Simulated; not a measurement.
## HfSi2As4 bilayer, AB: dipole of the cell against applied field, fitted and tested on a withheld row

System: HfSi2As4 bilayer, AB, 8 As, 4 Si and 2 Hf in the cell. Cell as run: a = 3.731, b = 3.731, c = 40.838 Å, angles 90.0, 90.0, 120.0°, 14 atoms. From the study “HfSi2As4 bilayer (AB) in a perpendicular field”.

Method: plane-wave DFT, PBE-D3(BJ), built-in PAW; response to a field along the normal, atoms held. The program's warnings: xc potential rough in thin density. There is no gap over 0.03 eV, with or without the field. The main runs have no spin polarisation; a magnetic state could lie lower and would change these results. Spin-orbit coupling is left out, which matters for the bands of elements this heavy. The outer anions sit over the metal atoms, one of several polytypes of such layers and not the lowest for every compound.

Results; the value marked ? is withheld:

| applied field (V/Å) | dipole of the cell (e·Å) |
| --- | --- |
| -0.2 | -0.3309 |
| -0.1 | ? |
| 0 | -0.0001 |
| 0.1 | 0.1653 |
| 0.2 | 0.3307 |
| 0.35 | 0.5788 |

**Question.** What dipole of the cell should the row at applied field = -0.1 V/Å hold? Fit a suitable law to the other rows.

**Law.** In a weak field the induced dipole is proportional to the field, so the points should lie on a straight line whose intercept is the permanent dipole. In symbols, p = c0 + c1 F, with dipole of the cell in e·Å.

**Fit.** Least squares on 5 rows: the means are 0.09 for F and 0.14876 for the value; the sums about the means are Sxx = 0.172 and Sxy = 0.284488. So c1 = Sxy/Sxx = 1.654 and c0 = 0.14876 − c1 × 0.09 = -1.0000e-4.

| applied field (V/Å) | computed | fit | computed − fit |
| --- | --- | --- | --- |
| -0.2 | -0.3309 | -0.33090 | 0.00000 |
| 0 | -0.0001 | -0.00010 | 0.00000 |
| 0.1 | 0.1653 | 0.16530 | 0.00000 |
| 0.2 | 0.3307 | 0.33070 | 0.00000 |
| 0.35 | 0.5788 | 0.57880 | 0.00000 |

The slope, 1.65 e Å²/V, is the response of the cell; times 14.40 eV Å it is a polarisability volume α of 23.8 Å³. Over the cell's area of 12.06 Å², 4πα/A = 24.8 Å, which in a slab model is d (1 − 1/ε).

**Prediction.** At applied field = -0.1 V/Å the law predicts -0.16550 e·Å. The computed value is -0.1655 e·Å, within one unit of its last digit of the prediction. The row lies between fitted rows, so this is an interpolation. The miss is of the size of the rounding of the printed values.

Measured cost of this study's runs, whether or not they are used above (PBE-D3(BJ), HfSi2As4, 14 atoms, k-mesh 18×18×1, cutoff 420 eV), all on 4 threads of Intel Xeon Platinum 8488C (Sapphire Rapids), shared host:

| run | runs | wall time |
| --- | --- | --- |
| SCF, bands and DOS | 2 | 1.9 to 2.1 min each |
| SCF and bands | 4 | 92 to 94 s each |

[Hosts, paths, dates, database ids (printed as entryN), source tags and the programs' standing remarks are cut or masked in the printed files.]

[Maps of the electrostatic potential energy from the program leave out the sawtooth potential of an applied field or a dipole correction, so their vacuum need not be flat; planar profiles and work functions include it.]
